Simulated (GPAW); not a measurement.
# Work function of 1T-SiSTe monolayer at several levels, part 2 of 2

Wanted: work functions and dipole of 1T-SiSTe monolayer, with the cost of each level.

GPAW 26.7.0; GPAW, PAW setups; layer in a repeated cell with vacuum, relaxation of atoms and in-plane cell (the session's first sound run).

So far, upper work function (eV): step 3 (the slab's potential, PBE, GPAW) 5.08; step 4 (self-consistent run: xc = "RPBE") 4.96; step 5 (self-consistent run: xc = "LDA") 5.36; step 6 (OptPBE vdW: xc = "optPBE-vdW", GPAW, PAW setups, GPAW) 5.28; step 7 (self-consistent run: xc = "vdW-DF2", GPAW, PAW setups, GPAW) 5.47.

### Step 8. Self-consistent run: xc = "revPBE"

Level of this step: GPAW, PAW setups; slab in vacuum (GPAW).

The same geometry under revPBE, to see how far the functional moves the levels against the vacuum.

The input, run.py:

```python
import json
import numpy as np
from ase import Atoms
from gpaw import GPAW, PW

slab = Atoms(
    ['Te', 'Si', 'S'],
    positions=[
        [1.76611, 1.01966, 7.00000],
        [0.00000, -0.00000, 8.74127],
        [-0.00000, 2.03933, 9.99877]],
    cell=[[3.53221, -0.0, 0.0], [-1.76611, 3.05899, 0.0], [0.0, 0.0, 16.9988]],
    pbc=[True, True, False])

slab.calc = GPAW(mode=PW(400), xc='revPBE', kpts={'size': (9, 9, 1), 'gamma': True},
                 occupations={'name': 'fermi-dirac', 'width': 0.05}, nbands='200%',
                 convergence={'density': 1e-05}, maxiter=200,
                 poissonsolver={'dipolelayer': 'xy'},
                 symmetry={'tolerance': 1e-3}, txt='slab.txt')
result = {}
energy = slab.get_potential_energy()
fermi = slab.calc.get_fermi_level()
v = slab.calc.get_electrostatic_potential().mean((0, 1)) - fermi
n = slab.calc.get_pseudo_density().mean((0, 1))
L = slab.cell[2, 2]
z = np.arange(len(v)) * L / len(v)
low, high = slab.positions[:, 2].min(), slab.positions[:, 2].max()
below, above = np.interp([low - 4.8, high + 4.8], z, v)
slopes = [np.interp(x, z, np.gradient(v, z)) for x in (low - 4.8, high + 4.8)]
eps = np.array([[slab.calc.get_eigenvalues(k, s) for k in range(len(slab.calc.get_ibz_k_points()))]
                for s in range(slab.calc.get_number_of_spins())]) - fermi
top, bottom = eps[eps < 0].max(), eps[eps > 0].min()
dipole = slab.get_dipole_moment()[2]
print(f'energy {energy:.4f} eV, Fermi level {fermi:.4f} eV, dipole {dipole:.5f} e A')
print(f'potential 4.8 A off the faces, from the Fermi level: lower {below:.4f} eV, upper {above:.4f} eV')
print(f'slope of the potential there: lower {slopes[0]:.5f}, upper {slopes[1]:.5f} eV/A')
print(f'nearest levels on the mesh: {top:.4f} and {bottom:.4f} eV')
print('magnetic moment', round(slab.get_magnetic_moment(), 3))
result.update(energy=energy, fermi=fermi, dipole=dipole, below=below, above=above, slopes=slopes, edges=[top, bottom],
              z=z.tolist(), v=v.tolist(), n=n.tolist(), positions=slab.positions.tolist(),
              forces=slab.get_forces(apply_constraint=False).tolist(), moments=slab.get_magnetic_moments().tolist())
json.dump(result, open('result.json', 'w'))
```

Run with:

```sh
> OMP_NUM_THREADS=1 OPENBLAS_NUM_THREADS=1 python run.py
```

The program printed:

```text
energy -12.2062 eV, Fermi level -0.4383 eV, dipole -0.04253 e A
potential 4.8 A off the faces, from the Fermi level: lower 4.2511 eV, upper 4.9592 eV
slope of the potential there: lower -0.00019, upper 0.00002 eV/A
nearest levels on the mesh: -0.1871 and 0.0610 eV
magnetic moment 0.0
```

Run time: 12 s. Hardware: 1 thread of Arm Neoverse V2, shared host; peak memory 0.18 GiB.

This step gave:

- dipole along the normal: -0.04253 e·Å
- levels nearest the Fermi level on the mesh: -0.1871, 0.06100 eV from the Fermi level
- upper work function: 4.959 eV
- lower work function: 4.251 eV

The upper face's work function is 4.959 eV, against 5.080 eV in the first plane-wave PBE run at this geometry.

### Step 9. Real-space grid: mode = "fd"

A real-space grid is a second complete basis, so it checks the plane-wave result.

run.py: that of step 8 with these lines changed.

```diff
@@ -3,3 +3,3 @@
 from ase import Atoms
-from gpaw import GPAW, PW
+from gpaw import GPAW
 
@@ -14,3 +14,3 @@
 
-slab.calc = GPAW(mode=PW(400), xc='revPBE', kpts={'size': (9, 9, 1), 'gamma': True},
+slab.calc = GPAW(mode='fd', h=0.18, xc='PBE', kpts={'size': (9, 9, 1), 'gamma': True},
                  occupations={'name': 'fermi-dirac', 'width': 0.05}, nbands='200%',
```

The program printed:

```text
energy -12.9877 eV, Fermi level -4.7282 eV, dipole -0.04203 e A
potential 4.8 A off the faces, from the Fermi level: lower 4.3762 eV, upper 5.0801 eV
slope of the potential there: lower -0.00023, upper 0.00006 eV/A
nearest levels on the mesh: -0.1619 and 0.0568 eV
magnetic moment 0.0
```

Run time: 30 s. Hardware: 1 thread; peak memory 0.29 GiB.

This step gave:

* dipole along the normal: -0.04203 e·Å
* levels nearest the Fermi level on the mesh: -0.1619, 0.05685 eV from the Fermi level
* upper work function: 5.080 eV
* lower work function: 4.376 eV

The upper face's work function is 5.080 eV, against 5.080 eV in the first plane-wave PBE run at this geometry.

### Step 10. Atomic orbitals: mode = "lcao"

Atom-centred orbitals end a few angstrom from the surface, which tests how much the density's tail matters.

run.py: that of step 9 with these lines changed.

```diff
@@ -14,4 +14,4 @@
 
-slab.calc = GPAW(mode='fd', h=0.18, xc='PBE', kpts={'size': (9, 9, 1), 'gamma': True},
-                 occupations={'name': 'fermi-dirac', 'width': 0.05}, nbands='200%',
+slab.calc = GPAW(mode='lcao', basis='dzp', h=0.18, xc='PBE', kpts={'size': (9, 9, 1), 'gamma': True},
+                 occupations={'name': 'fermi-dirac', 'width': 0.05}, nbands='120%',
                  convergence={'density': 1e-05}, maxiter=200,
```

The program printed:

```text
energy -12.2896 eV, Fermi level -4.5630 eV, dipole -0.03780 e A
potential 4.8 A off the faces, from the Fermi level: lower 4.2464 eV, upper 4.8795 eV
slope of the potential there: lower 0.00000, upper 0.00000 eV/A
nearest levels on the mesh: -0.2293 and 0.0823 eV
magnetic moment 0.0
```

Run time: 18 s. Hardware: 1 thread; peak memory 0.22 GiB.

This step gave:

```yaml
dipole_along_the_normal: -0.03780 e·Å
levels_nearest_the_fermi_level_on_the_mesh: -0.2293, 0.08234 eV from the Fermi level
upper_work_function: 4.879 eV
lower_work_function: 4.246 eV
```

The electrostatic potential energy of an electron (without an applied field's), less the Fermi level, planar mean by z:

```tsv
z (Å)	electrostatic potential energy of an electron (without an applied field's), less the Fermi level, planar mean (eV)
0.0	4.56
0.5	4.25
1.0	4.25
1.5	4.25
2.0	4.25
2.5	4.25
3.0	4.25
3.5	4.25
4.0	4.25
4.5	4.23
5.0	4.12
5.5	3.44
6.0	0.459
6.5	-9.56
7.0	-21.3
7.5	-10.6
8.0	-4.29
8.5	-10.1
9.0	-10.5
9.5	-8.19
10.0	-15.9
10.5	-3.42
11.0	3.15
11.5	4.61
12.0	4.85
12.5	4.88
13.0	4.88
13.5	4.88
14.0	4.88
14.5	4.88
15.0	4.88
15.5	4.88
16.0	4.88
16.5	4.88
```

The upper face's work function is 4.879 eV, against 5.080 eV in the first plane-wave PBE run at this geometry.

### Step 11. The ladder

Times are for 1 thread of Arm Neoverse V2, shared host. Results by setting:

```tsv
no.	run	upper work function (eV)	lower work function (eV)	time	memory (GiB)
1	pw	5.080	4.375	12 s	0.18
2	RPBE	4.955	4.238	12 s	0.18
3	LDA	5.355	4.687	12 s	0.17
4	optPBE vdW	5.281	4.548	19 s	0.31
5	vdW DF2	5.465	4.675	19 s	0.31
6	revPBE	4.959	4.251	12 s	0.18
7	fd	5.080	4.376	30 s	0.29
8	lcao	4.879	4.246	18 s	0.22
```

### Step 12. Side by side

Results and costs are gathered.

This step: comparison of work functions, dipole and cost (GPAW 26.7.0).

Ladder, by row:

```tsv
step	code	work function, upper (eV)	work function, lower (eV)	dipole (e Å)	wall time (s)	peak memory (GiB)	threads
pw	GPAW	5.08	4.375	-0.0424	12.16	0.18	1
RPBE	GPAW	4.955	4.238	-0.04307	12.15	0.18	1
LDA	GPAW	5.355	4.687	-0.04018	11.5	0.17	1
optPBE-vdW	GPAW	5.281	4.548	-0.04402	18.61	0.31	1
vdW-DF2	GPAW	5.465	4.675	-0.04742	19.04	0.31	1
revPBE	GPAW	4.959	4.251	-0.04253	12.17	0.18	1
fd	GPAW	5.08	4.376	-0.04203	29.98	0.29	1
lcao	GPAW	4.879	4.246	-0.0378	18.07	0.22	1
```

### Step 13. A changed run

One more run, with changed settings.

This step: GPAW, PAW setups; slab in vacuum (GPAW 26.7.0).

run.py: that of step 10 with these lines changed.

```diff
@@ -3,3 +3,3 @@
 from ase import Atoms
-from gpaw import GPAW
+from gpaw import GPAW, PW
 
@@ -14,5 +14,5 @@
 
-slab.calc = GPAW(mode='lcao', basis='dzp', h=0.18, xc='PBE', kpts={'size': (9, 9, 1), 'gamma': True},
-                 occupations={'name': 'fermi-dirac', 'width': 0.05}, nbands='120%',
-                 convergence={'density': 1e-05}, maxiter=200,
+slab.calc = GPAW(mode=PW(400), xc='PBE', kpts={'size': (9, 9, 1), 'gamma': True},
+                 occupations={'name': 'fermi-dirac', 'width': 0.05}, nbands='100%',
+                 convergence={'density': 1e-05}, maxiter=50,
                  poissonsolver={'dipolelayer': 'xy'},
```

The program printed:

```text
ValueError: zero-size array to reduction operation minimum which has no identity
```

Wall time 7.9 s (1 thread); peak memory 0.17 GiB.

The run ended with an error.

The program's message: “ValueError: zero-size array to reduction operation minimum which has no identity”

The change that led to it: nbands = "100 % of the filled bands".

### Step 14. Summary of results

* work function, upper and lower face: 5.080 and 4.375 eV
* dipole along the normal: -0.0424 e Å

In words: With plane waves and PBE the work function is 5.08 eV on the upper face and 4.37 eV on the lower. The two faces differ by 0.71 eV, the step that the slab's dipole makes (e p/(ε0 A) gives 0.71 eV), so the dipole layer is needed. Over the sound runs of the table the upper face's work function spans 4.879 (lcao) to 5.465 eV (vdW-DF2). Atomic orbitals miss the plane-wave value by -0.20 eV, since they describe the tail of the density in the vacuum poorly. The starting lattice was a guess from atomic radii; the relaxation moved it by 5 %. The relaxation of atoms and cell ran in a fully periodic cell without the dipole layer, so the atoms of this polar layer felt a small spurious field. The layer's cell and atoms come from the relaxation; spin-orbit coupling and temperature are left out.

[Logs are printed without paths, hosts, clocks, repeated set-up lines and the standing remarks that a program may print on its own settings, such as how far it seeks lower states.]

[Hosts, paths, dates, database ids (printed as entryN), source tags and the programs' standing remarks are cut or masked in the printed files.]
